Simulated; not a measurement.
Computed results, one entry a study.

### Phonon-limited resistivity of Rh-Cu-Cu-Cu-Rh stack of (111) layers

The cell holds 5 atoms: 2 Rh and 3 Cu. Cell: a = 2.603 Å, b = 2.603 Å, c = 40.474 Å, α = 90.0°, β = 90.0°, γ = 120.0°. Vacuum lies along c.

```
method                                          : DFT PBE, scalar-relativistic, plane waves, PAW; PAW set soft_1
program                                         : unnamed code
settings of one run                             : cutoff 420 eV, 8×8×1 k-mesh, Methfessel-Paxton occupations, smearing width 0.2 eV, 12×12×1 scattering mesh, electron occupations off, 2×2×1 q-mesh, PAW set soft 1
cost                                            : 9 runs, 48 min in all on 4 threads of Arm Neoverse V1, shared host (the runs of this entry)
notes                                           : In doubt: the program doubts the meshes or the phonons of the coupling sums (in some of the runs), which bears on λ, Tc and transport values. Values taken over the cell’s volume include its vacuum. The program’s warnings: eigensolver not converged, symmetry narrowed by fft grid and vibrations at or below zero. The resistivity is not converged: the component that moves most changes by 19 % between the two finest meshes at 300 K. The structure is a hand-built model. A finer rung stopped at an imaginary mode of its scattering step, so the stability of the lattice, and with it these numbers, is not settled. [rest of the remark cut]
run                                             : PBE, q 2×2×1, k 8×8×1, scattering 12×12×1
coupling constant λ                             : 0.541
log mean phonon energy ħω_log                   : 10.0 meV
states at the Fermi level                       : 2.13 states/eV/spin/cell
sheet resistance at 300 K                       : 139 Ω per square
change between its two finest scattering meshes : λ 13 %, resistivity at 300 K 19 %
time of that run                                : 6.4 min
```

On the last rung that gave a resistivity at the base settings (q 2×2×1, k 8×8×1, scattering 12×12×1), Rh-Cu-Cu-Cu-Rh stack of (111) layers has λ = 0.54 and a phonon-limited sheet resistance of 139 Ω per square at 300 K. The coupling constant from the curve is λ = 0.54; modes below 9.56 meV give half.

[Logs are printed without paths, hosts, clocks, repeated set-up lines and the standing remarks that a program may print on its own settings, such as how far it seeks lower states.]

[Hosts, paths, dates, database ids (printed as entryN), source tags and the programs' standing remarks are cut or masked in the printed files.]
